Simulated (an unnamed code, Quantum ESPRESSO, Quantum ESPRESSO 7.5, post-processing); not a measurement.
## 1T-SnSe2, layer by layer

What does each added layer of 1T-SnSe2 bring in screening, and what does it do to the gap?

Program: Quantum ESPRESSO 7.5. Level of theory: plane-wave DFT, PBE, GBRV ultrasoft pseudopotentials (geometry by the unnamed code with PAW datasets; geometry under PBE and PBE-D3(BJ)). Results are calculated unless marked as measured.

Report form: the programs' logs are mostly left out.

## Step 1: Set-up

The cell holds 3 atoms: 2 Se and 1 Sn. Cell: a = 3.870 Å, b = 3.870 Å, c = 19.110 Å, α = 90.0°, β = 90.0°, γ = 120.0°. It derives from SnSe2. Vacuum lies along c.

## Step 2: Geometry from the unnamed code, 1 layer

The geometry comes first, from a plane-wave PAW code, so that the later runs on this slab share one structure.

Input file input.yaml:

```yaml
crystal:
  lattice:
    - [3.87, 0.0, 0.0]
    - [-1.935, 3.3515183126, 0.0]
    - [0.0, 0.0, 19.1104890429]
  atoms:
    - { symbol: Se, position: [0.6666666667, 0.3333333333, 0.4447819195] }
    - { symbol: Sn, position: [0.0, 0.0, 0.5] }
    - { symbol: Se, position: [0.3333333333, 0.6666666667, 0.5552180805] }
kpoints:
  mp_grid: { grid: [6, 6, 1] }
hamiltonian:
  xc: pbe
scf:
  occupations: { method: fermi_dirac, width: 0.05 }
  convergence: { dr2_threshold: 1.0e-08 }
efield:
  axis: 3
  dipole_correction: true
  ramp_position: 0.97
  ramp_width: 0.04
relax:
  f_tol: 0.01
  cell: { fix: [c, alpha, beta] }
output:
  write_potential: true
  write_density: true
  volumetric_format: npy
```

Launch:

```
dft run input.yaml --threads 4 --pin off --max-ram 8192MiB --backend cpu --events-out ev --progress --plain --runs-dir out
```

Elapsed: 8.7 s, on 4 threads of Arm Neoverse V1, shared host; peak memory 0.54 GiB; 32 s of CPU time.

Step by step:

| step | energy less that of the first step (eV) | largest force component (eV/Å) | pressure (GPa) | volume (Å³) |
| --- | --- | --- | --- | --- |
| 1 | 0.0000 | 5.2682 | 9.04 | 247.87 |
| 2 | -1.8825 | 3.0052 | 4.08 | 254.60 |
| 3 | -2.6986 | 1.2390 | 1.33 | 253.50 |
| 4 | -2.8487 | 0.4291 | -0.44 | 246.92 |
| 5 | -2.8698 | 0.0086 | -0.05 | 249.13 |
| 6 | -2.8700 | 0.0042 | -0.03 | 248.69 |
| 7* | -2.8700 | 0.0042 | -0.03 | 248.69 |

Relaxation steps marked * repeat the geometry before them on a plane-wave basis chosen anew for their cell, so energy and pressure can jump there.

| cell as run | before | after | change |
| --- | --- | --- | --- |
| a (Å) | 3.870 | 3.876 | +0.2 % |
| b (Å) | 3.870 | 3.876 | +0.2 % |

The atoms that moved most (Å, along periodic axes as changes of fractional coordinates times the final cell, across vacuum about the mean position):

| atom | dx | dy | dz | length |
| --- | --- | --- | --- | --- |
| Se1 | 0.000 | 0.000 | -0.537 | 0.537 |
| Se3 | 0.000 | 0.000 | 0.537 | 0.537 |

The relaxed structure:

```cif
data_structure
_symmetry_space_group_name_H-M 'P 1'
_symmetry_Int_Tables_number 1
_cell_length_a 3.8764
_cell_length_b 3.8764
_cell_length_c 19.1105
_cell_angle_alpha 90.000
_cell_angle_beta 90.000
_cell_angle_gamma 120.000
_cell_volume 248.69
loop_
_atom_site_label
_atom_site_type_symbol
_atom_site_fract_x
_atom_site_fract_y
_atom_site_fract_z
_atom_site_occupancy
Se1 Se 0.66667 0.33333 0.41669 1
Sn2 Sn 0.00000 0.00000 0.50000 1
Se3 Se 0.33333 0.66667 0.58331 1
```

Numbers from this step:

* free energy: -16963.3748 eV
* Fermi energy: -1.287 eV
* gap by band count: 0.8038 eV
* symmetry operations: 6
* dipole along the normal: -1.86e-6 e·Å
* vacuum level at the upper face over a Fermi level inside the gap: 5.647 eV
* vacuum level at the lower face over a Fermi level inside the gap: 5.647 eV

## Step 3: Ground state, 1 layer: no field

The zero-field run is the reference. tefield and dipfield are on already, so that all runs share k-points and boundary.

Level of this step: plane-wave DFT, PBE, GBRV ultrasoft pseudopotentials (Quantum ESPRESSO 7.5).

Input file n1.f0.in:

```
&control
  prefix = 'n1.f0'
  outdir = './out'
  pseudo_dir = './pseudo'
  calculation = 'scf'
  tprnfor = .true.
  tefield = .true.
  dipfield = .true.
/
&system
  ibrav = 0
  nat = 3
  ntyp = 2
  ecutwfc = 40
  ecutrho = 200
  occupations = 'smearing'
  smearing = 'fd'
  degauss = 0.004
  edir = 3
  emaxpos = 0.97
  eopreg = 0.04
  eamp = 0.0
  nbnd = 17
/
&electrons
  conv_thr = 1e-09
  mixing_beta = 0.4
  electron_maxstep = 120
  mixing_mode = 'plain'
/
ATOMIC_SPECIES
  Se  78.9710  se_pbe_v1.uspp.F.UPF
  Sn  118.7100  sn_pbe_v1.4.uspp.F.UPF
CELL_PARAMETERS angstrom
  3.87639601199709 0.00000000000000 -0.00000000000000
  -1.93819800599855 3.35705742151817 -0.00000000000000
  -0.00000000000000 -0.00000000000000 19.11048904290000
ATOMIC_POSITIONS crystal
  Se  0.666666666667 0.333333333333 0.416687261436
  Sn  -0.000000000000 -0.000000000000 0.500000003879
  Se  0.333333333333 0.666666666667 0.583312734685
K_POINTS automatic
  6 6 1 0 0 0
```

Launch:

```
OMP_NUM_THREADS=1 mpirun -n 4 pw.x -nk 2 -in n1.f0.in > n1.f0.out
```

Numbers from this step:

```
free energy                          : -3354.0249 eV
energy at zero smearing              : -3354.0248 eV
Fermi energy                         : -1.744 eV
dipole along the normal              : -2.08e-5 e·Å
valence top, on the run's zero       : -2.163 eV
conduction bottom, on the run's zero : -1.368 eV
gap by band count                    : 0.7953 eV
```

The run needed 12 iterations to bring the estimated error under 1e-09 Ry.

## Step 4: Electrostatic potential, 1 layer

The vacuum level is read from the electrostatic potential (plot_num = 11), averaged over planes.

Input file n1.f0.pot.in:

```
&inputpp
  prefix = 'n1.f0'
  outdir = './out'
  filplot = 'n1.f0.pot.dat'
  plot_num = 11
/
```

Launch:

```
OMP_NUM_THREADS=1 mpirun -n 4 pp.x -in n1.f0.pot.in > n1.f0.pot.out
```

This step gave:

```
slope of the potential above                                          : 3.09e-5 eV/Å
upper vacuum line continued to the top atoms, over the valence top    : 6.066 eV
slope of the potential below                                          : -2.49e-5 eV/Å
lower vacuum line continued to the bottom atoms, over the valence top : 6.066 eV
vacuum level at the upper face over the valence top of the mesh       : 6.066 eV
vacuum level at the lower face over the valence top of the mesh       : 6.066 eV
```

Electrostatic potential energy of an electron, with the sawtooth; zero at the highest filled level of the SCF mesh. The potential energy, planar mean by z:

| z (Å) | potential energy, planar mean (eV) |
| --- | --- |
| 0 | 6.07 |
| 1 | 6.07 |
| 2 | 6.07 |
| 3 | 6.07 |
| 4 | 6.07 |
| 5 | 6.06 |
| 6 | 5.94 |
| 7 | 3.74 |
| 8 | -10.1 |
| 9 | -6.01 |
| 10 | -7.31 |
| 11 | -9.66 |
| 12 | 2.87 |
| 13 | 5.90 |
| 14 | 6.06 |
| 15 | 6.07 |
| 16 | 6.07 |
| 17 | 6.07 |
| 18 | 6.07 |
| 19 | 6.07 |

## Step 5: Self-consistent run, 1 layer: field 0.1 V/Å

eamp is the field in Hartree atomic units (1 a.u. = 51.42 V/Å). With dipfield on, it is the field in the vacuum beside an isolated sheet. The run starts from the density of the one before.

n1.f1.in, as its differences from the input of step 3:

```diff
@@ -1,3 +1,3 @@
 &control
-  prefix = 'n1.f0'
+  prefix = 'n1.f1'
   outdir = './out'
@@ -21,3 +21,3 @@
   eopreg = 0.04
-  eamp = 0.0
+  eamp = 0.00194469
   nbnd = 17
@@ -29,2 +29,3 @@
   mixing_mode = 'plain'
+  startingpot = 'file'
 /
```

Launch:

```
cp -r out/n1.f0.save out/n1.f1.save
OMP_NUM_THREADS=1 mpirun -n 4 pw.x -nk 2 -in n1.f1.in > n1.f1.out
```

Numbers from this step:

```
free energy                          : -3354.0268 eV
energy at zero smearing              : -3354.0267 eV
Fermi energy                         : -1.731 eV
dipole along the normal              : 0.03797 e·Å
valence top, on the run's zero       : -2.150 eV
conduction bottom, on the run's zero : -1.355 eV
gap by band count                    : 0.7952 eV
```

## Step 6: Electrostatic potential, 1 layer

Input file n1.f1.pot.in:

```
&inputpp
  prefix = 'n1.f1'
  outdir = './out'
  filplot = 'n1.f1.pot.dat'
  plot_num = 11
/
```

Launch:

```
OMP_NUM_THREADS=1 mpirun -n 4 pp.x -in n1.f1.pot.in > n1.f1.pot.out
```

Read from the output:

```
slope of the potential above                                          : 0.1000 eV/Å
upper vacuum line continued to the top atoms, over the valence top    : 5.962 eV
slope of the potential below                                          : 0.09997 eV/Å
lower vacuum line continued to the bottom atoms, over the valence top : 6.172 eV
```

The slope in the vacuum is 0.100 eV/Å for an applied 0.10 V/Å, as it should be.

## Step 7: Bands along a path, 1 layer: no field

The density is frozen and the levels are solved along a path.

n1.f0.bands.in, as its differences from the input of step 5:

```diff
@@ -1,7 +1,6 @@
 &control
-  prefix = 'n1.f1'
+  prefix = 'n1.f0.bands'
   outdir = './out'
   pseudo_dir = './pseudo'
-  calculation = 'scf'
-  tprnfor = .true.
+  calculation = 'bands'
   tefield = .true.
@@ -21,3 +20,3 @@
   eopreg = 0.04
-  eamp = 0.00194469
+  eamp = 0.0
   nbnd = 17
@@ -25,7 +24,6 @@
 &electrons
-  conv_thr = 1e-09
+  conv_thr = 1e-07
   mixing_beta = 0.4
   electron_maxstep = 120
-  mixing_mode = 'plain'
-  startingpot = 'file'
+  mixing_mode = 'local-TF'
 /
@@ -42,3 +40,7 @@
   Se  0.333333333333 0.666666666667 0.583312734685
-K_POINTS automatic
-  6 6 1 0 0 0
+K_POINTS crystal_b
+4
+  0.0000000000 0.0000000000 0.0000000000 12
+  0.5000000000 0.0000000000 0.0000000000 12
+  0.3333333333 0.3333333333 0.0000000000 12
+  0.0000000000 0.0000000000 0.0000000000 1
```

Launch:

```
cp -r out/n1.f0.save out/n1.f0.bands.save
cp out/n1.f0.xml out/n1.f0.bands.xml
OMP_NUM_THREADS=1 mpirun -n 4 pw.x -nk 4 -in n1.f0.bands.in > n1.f0.bands.out
```

Numbers from this step:

| Quantity | Value |
| --- | --- |
| dipole along the normal | -2.08e-5 e·Å |
| valence top, on the run's zero | -2.154 eV |
| conduction bottom, on the run's zero | -1.368 eV |
| gap by band count | 0.7860 eV |

Band numbers count within the set of bands kept for display. Electronic bands along the path, in eV, zero at the highest filled level of the SCF mesh; v1 is the highest filled band, c1 the lowest empty one:

| point | v4 | v3 | v2 | v1 | c1 | c2 | c3 | c4 |
| --- | --- | --- | --- | --- | --- | --- | --- | --- |
| Γ | -0.46 | -0.46 | -0.08 | -0.08 | 1.49 | 3.04 | 4.56 | 4.56 |
| halfway | -1.78 | -1.51 | -0.73 | -0.08 | 1.80 | 4.05 | 5.45 | 5.46 |
| M | -2.17 | -2.14 | -0.63 | -0.30 | 0.80 | 4.10 | 5.47 | 5.74 |
| halfway | -2.94 | -2.42 | -0.79 | -0.60 | 1.54 | 5.10 | 5.27 | 5.74 |
| K | -3.49 | -3.11 | -0.75 | -0.75 | 1.82 | 5.29 | 5.29 | 6.53 |
| halfway | -2.66 | -1.37 | -0.85 | -0.41 | 2.12 | 4.65 | 5.05 | 5.56 |
| Γ | -0.46 | -0.46 | -0.08 | -0.08 | 1.49 | 3.04 | 4.56 | 4.56 |

Along this path the valence top lies between Γ and M and the conduction bottom at M.

## Step 8: Polarisability from the dipole between 0 and 0.1 V/A, 1 layer

Numbers from this step:

```
change of slope in the vacuum : 0.09999 eV/Å
polarisability a cell         : 5.471 Å³
sheet polarisability 4πα/A    : 5.284 Å
```

The change of the potential energy, second field less first by z:

| z (Å) | change of the potential energy, second field less first (eV) |
| --- | --- |
| 0.0 | -0.345 |
| 0.5 | -0.641 |
| 1.0 | -0.591 |
| 1.5 | -0.541 |
| 2.0 | -0.491 |
| 2.5 | -0.441 |
| 3.0 | -0.391 |
| 3.5 | -0.341 |
| 4.0 | -0.291 |
| 4.5 | -0.241 |
| 5.0 | -0.191 |
| 5.5 | -0.143 |
| 6.0 | -0.0965 |
| 6.5 | -0.0559 |
| 7.0 | -0.0270 |
| 7.5 | -0.0125 |
| 8.0 | -0.00666 |
| 8.5 | -0.00536 |
| 9.0 | -0.00492 |
| 9.5 | -6.7e-4 |
| 10.0 | 0.00431 |
| 10.5 | 0.00531 |
| 11.0 | 0.00593 |
| 11.5 | 0.0106 |
| 12.0 | 0.0226 |
| 12.5 | 0.0487 |
| 13.0 | 0.0876 |
| 13.5 | 0.133 |
| 14.0 | 0.182 |
| 14.5 | 0.231 |
| 15.0 | 0.281 |
| 15.5 | 0.331 |
| 16.0 | 0.381 |
| 16.5 | 0.431 |
| 17.0 | 0.481 |
| 17.5 | 0.531 |
| 18.0 | 0.581 |
| 18.5 | 0.612 |
| 19.0 | -0.156 |

## Step 9: Relaxation with the unnamed code, 2 layers

Level of this step: plane-wave DFT, PBE-D3(BJ), unnamed-code PAW (unnamed code).

System of this step: 1T-SnSe2, 2 layers, AA stacking. The cell holds 6 atoms: 4 Se and 2 Sn. Cell: a = 3.870 Å, b = 3.870 Å, c = 24.521 Å, α = 90.0°, β = 90.0°, γ = 120.0°. It derives from SnSe2. Vacuum lies along c.

input.yaml, the sections that differ from step 2:

```yaml
crystal:
  lattice:
    - [3.87, 0.0, 0.0]
    - [-1.935, 3.3515183126, 0.0]
    - [0.0, 0.0, 24.5209780857]
  atoms:
    - { symbol: Se, position: [0.6666666667, 0.3333333333, 0.3466419639] }
    - { symbol: Sn, position: [0.0, 0.0, 0.3896763207] }
    - { symbol: Se, position: [0.3333333333, 0.6666666667, 0.4327106776] }
    - { symbol: Se, position: [0.6666666667, 0.3333333333, 0.5672893224] }
    - { symbol: Sn, position: [0.0, 0.0, 0.6103236793] }
    - { symbol: Se, position: [0.3333333333, 0.6666666667, 0.6533580361] }
hamiltonian:
  xc: pbe
  dispersion: d3bj
# kpoints, scf, efield, relax, output: as in step 2
```

Launch:

```
dft run input.yaml --threads 4 --pin off --max-ram 8192MiB --backend cpu --events-out ev --progress --plain --runs-dir out
```

The job ended after 28 s (4 threads; peak memory 0.72 GiB; 1.7 min of CPU time).

Step by step:

| step | energy less that of the first step (eV) | largest force component (eV/Å) | pressure (GPa) | volume (Å³) |
| --- | --- | --- | --- | --- |
| 1 | 0.0000 | 5.2388 | 13.35 | 318.05 |
| 2 | -3.7944 | 2.7817 | 5.12 | 331.17 |
| 3 | -5.2489 | 1.1224 | 1.65 | 326.93 |
| 4 | -5.5299 | 0.1488 | 0.29 | 316.56 |
| 5 | -5.5779 | 0.0971 | -0.18 | 315.39 |
| 6 | -5.5811 | 0.0378 | -0.09 | 314.17 |
| 7 | -5.5819 | 0.0030 | 0.02 | 312.94 |
| 8* | -5.5814 | 0.0029 | 0.00 | 312.94 |

Relaxation steps marked * repeat the geometry before them on a plane-wave basis chosen anew for their cell, so energy and pressure can jump there.

| cell as run | before | after | change |
| --- | --- | --- | --- |
| a (Å) | 3.870 | 3.839 | -0.8 % |
| b (Å) | 3.870 | 3.839 | -0.8 % |

The atoms that moved most (Å, along periodic axes as changes of fractional coordinates times the final cell, across vacuum about the mean position):

| atom | dx | dy | dz | length |
| --- | --- | --- | --- | --- |
| Se6 | 0.000 | 0.000 | 0.813 | 0.813 |
| Se1 | 0.000 | 0.000 | -0.813 | 0.813 |
| Sn2 | 0.000 | 0.000 | -0.275 | 0.275 |
| Sn5 | 0.000 | 0.000 | 0.275 | 0.275 |
| Se3 | 0.000 | 0.000 | 0.264 | 0.264 |
| Se4 | 0.000 | 0.000 | -0.264 | 0.264 |

The relaxed structure:

```xyz
6
Lattice="3.8388 0.0000 0.0000 -1.9194 3.3245 0.0000 0.0000 0.0000 24.5210" Properties=species:S:1:pos:R:3
Se    1.9194    1.1082    7.6869
Sn    0.0000    0.0000    9.2804
Se    0.0000    2.2163   10.8743
Se    1.9194    1.1082   13.6467
Sn    0.0000    0.0000   15.2406
Se    0.0000    2.2163   16.8340
```

Numbers from this step:

* free energy: -33928.5289 eV
* energy at zero smearing: -33928.5288 eV
* Fermi energy: 1.335 eV
* gap by band count: 0.6676 eV
* dipole along the normal: 1.96e-5 e·Å
* vacuum level at the upper face over a Fermi level inside the gap: 5.584 eV
* vacuum level at the lower face over a Fermi level inside the gap: 5.584 eV

## Step 10: Ground state, 2 layers: no field

Level of this step: plane-wave DFT, PBE, GBRV ultrasoft pseudopotentials (Quantum ESPRESSO 7.5).

Input file n2.f0.in:

```
&control
  prefix = 'n2.f0'
  outdir = './out'
  pseudo_dir = './pseudo'
  calculation = 'scf'
  tprnfor = .true.
  tefield = .true.
  dipfield = .true.
/
&system
  ibrav = 0
  nat = 6
  ntyp = 2
  ecutwfc = 40
  ecutrho = 200
  occupations = 'smearing'
  smearing = 'fd'
  degauss = 0.004
  edir = 3
  emaxpos = 0.97
  eopreg = 0.04
  eamp = 0.0
  nbnd = 30
/
&electrons
  conv_thr = 1e-09
  mixing_beta = 0.4
  electron_maxstep = 120
  mixing_mode = 'plain'
/
ATOMIC_SPECIES
  Se  78.9710  se_pbe_v1.uspp.F.UPF
  Sn  118.7100  sn_pbe_v1.4.uspp.F.UPF
CELL_PARAMETERS angstrom
  3.83880997504888 -0.00000000000000 -0.00000000000000
  -1.91940498752444 3.32450695869344 -0.00000000000000
  -0.00000000000000 -0.00000000000000 24.52097808570000
ATOMIC_POSITIONS crystal
  Se  0.666666666667 0.333333333333 0.313484043721
  Sn  0.000000000000 0.000000000000 0.378466497541
  Se  0.333333333333 0.666666666667 0.443469292799
  Se  0.666666666667 0.333333333333 0.556530709461
  Sn  -0.000000000000 -0.000000000000 0.621533485767
  Se  0.333333333333 0.666666666667 0.686515970712
K_POINTS automatic
  6 6 1 0 0 0
```

Launch:

```
OMP_NUM_THREADS=1 mpirun -n 4 pw.x -nk 2 -in n2.f0.in > n2.f0.out
```

Numbers from this step:

```
free energy                          : -6707.9878 eV
energy at zero smearing              : -6707.9876 eV
Fermi energy                         : 0.611 eV
dipole along the normal              : 0 e·Å
valence top, on the run's zero       : 0.2554 eV
conduction bottom, on the run's zero : 0.9149 eV
gap by band count                    : 0.6595 eV
```

## Step 11: Potential by pp.x, 2 layers

Input file n2.f0.pot.in:

```
&inputpp
  prefix = 'n2.f0'
  outdir = './out'
  filplot = 'n2.f0.pot.dat'
  plot_num = 11
/
```

Launch:

```
OMP_NUM_THREADS=1 mpirun -n 4 pp.x -in n2.f0.pot.in > n2.f0.pot.out
```

Read from the output:

| Quantity | Value |
| --- | --- |
| slope of the potential above | 5.38e-5 eV/Å |
| upper vacuum line continued to the top atoms, over the valence top | 5.938 eV |
| slope of the potential below | -3.55e-5 eV/Å |
| lower vacuum line continued to the bottom atoms, over the valence top | 5.938 eV |
| vacuum level at the upper face over the valence top of the mesh | 5.939 eV |
| vacuum level at the lower face over the valence top of the mesh | 5.939 eV |

## Step 12: Ground state, 2 layers: field 0.1 V/Å

n2.f1.in, as its differences from the input of step 10:

```diff
@@ -1,3 +1,3 @@
 &control
-  prefix = 'n2.f0'
+  prefix = 'n2.f1'
   outdir = './out'
@@ -21,3 +21,3 @@
   eopreg = 0.04
-  eamp = 0.0
+  eamp = 0.00194469
   nbnd = 30
@@ -29,2 +29,3 @@
   mixing_mode = 'plain'
+  startingpot = 'file'
 /
```

Launch:

```
cp -r out/n2.f0.save out/n2.f1.save
OMP_NUM_THREADS=1 mpirun -n 4 pw.x -nk 2 -in n2.f1.in > n2.f1.out
```

Numbers from this step:

```
free energy                          : -6707.9916 eV
energy at zero smearing              : -6707.9914 eV
Fermi energy                         : 0.6249 eV
dipole along the normal              : 0.07626 e·Å
valence top, on the run's zero       : 0.2714 eV
conduction bottom, on the run's zero : 0.9269 eV
gap by band count                    : 0.6555 eV
```

## Step 13: Electrostatic potential, 2 layers

Input file n2.f1.pot.in:

```
&inputpp
  prefix = 'n2.f1'
  outdir = './out'
  filplot = 'n2.f1.pot.dat'
  plot_num = 11
/
```

Launch:

```
OMP_NUM_THREADS=1 mpirun -n 4 pp.x -in n2.f1.pot.in > n2.f1.pot.out
```

Read from the output:

- slope of the potential above: 0.1000 eV/Å
- upper vacuum line continued to the top atoms, over the valence top: 5.853 eV
- slope of the potential below: 0.09996 eV/Å
- lower vacuum line continued to the bottom atoms, over the valence top: 6.020 eV

The slope in the vacuum is 0.100 eV/Å for an applied 0.10 V/Å, as it should be.

## Step 14: Band structure, 2 layers: no field

n2.f0.bands.in, as its differences from the input of step 12:

```diff
@@ -1,7 +1,6 @@
 &control
-  prefix = 'n2.f1'
+  prefix = 'n2.f0.bands'
   outdir = './out'
   pseudo_dir = './pseudo'
-  calculation = 'scf'
-  tprnfor = .true.
+  calculation = 'bands'
   tefield = .true.
@@ -21,3 +20,3 @@
   eopreg = 0.04
-  eamp = 0.00194469
+  eamp = 0.0
   nbnd = 30
@@ -25,7 +24,6 @@
 &electrons
-  conv_thr = 1e-09
+  conv_thr = 1e-07
   mixing_beta = 0.4
   electron_maxstep = 120
-  mixing_mode = 'plain'
-  startingpot = 'file'
+  mixing_mode = 'local-TF'
 /
@@ -45,3 +43,7 @@
   Se  0.333333333333 0.666666666667 0.686515970712
-K_POINTS automatic
-  6 6 1 0 0 0
+K_POINTS crystal_b
+4
+  0.0000000000 0.0000000000 0.0000000000 12
+  0.5000000000 0.0000000000 0.0000000000 12
+  0.3333333333 0.3333333333 0.0000000000 12
+  0.0000000000 0.0000000000 0.0000000000 1
```

Launch:

```
cp -r out/n2.f0.save out/n2.f0.bands.save
cp out/n2.f0.xml out/n2.f0.bands.xml
OMP_NUM_THREADS=1 mpirun -n 4 pw.x -nk 4 -in n2.f0.bands.in > n2.f0.bands.out
```

Read from the output:

| Property | Result |
| --- | --- |
| dipole along the normal | 0 e·Å |
| valence top, on the run's zero | 0.2554 eV |
| conduction bottom, on the run's zero | 0.9149 eV |
| gap by band count | 0.6595 eV |

Band numbers count within the set of bands kept for display. The electronic bands at the labelled points (eV, zero at the highest filled level of the SCF mesh; v1 is the highest filled band, c1 the lowest empty one):

| point | v4 | v3 | v2 | v1 | c1 | c2 | c3 | c4 |
| --- | --- | --- | --- | --- | --- | --- | --- | --- |
| Γ | -0.23 | -0.23 | -0.10 | -0.10 | 1.24 | 2.14 | 3.01 | 3.13 |
| halfway | -1.19 | -0.32 | -0.31 | -0.06 | 1.51 | 1.99 | 3.93 | 4.32 |
| M | -1.11 | -0.70 | -0.60 | -0.27 | 0.66 | 1.01 | 3.87 | 4.16 |
| halfway | -1.19 | -1.15 | -0.71 | -0.44 | 1.44 | 1.57 | 4.70 | 4.93 |
| K | -1.34 | -1.34 | -0.52 | -0.52 | 1.33 | 2.09 | 4.79 | 4.79 |
| halfway | -1.13 | -0.98 | -0.63 | -0.10 | 2.05 | 2.08 | 4.55 | 4.66 |
| Γ | -0.23 | -0.23 | -0.10 | -0.10 | 1.24 | 2.14 | 3.01 | 3.13 |

Along this path the valence top lies between Γ and M and the conduction bottom at M.

[end of part 1 of 2]

[Logs are printed without paths, hosts, clocks, repeated set-up lines and the standing remarks that a program may print on its own settings, such as how far it seeks lower states.]

[Hosts, paths, dates, database ids (printed as entryN), source tags and the programs' standing remarks are cut or masked in the printed files.]

[Maps of the electrostatic potential energy from the unnamed code leave out the sawtooth potential of an applied field or a dipole correction, so their vacuum need not be flat; planar profiles and work functions include it.]
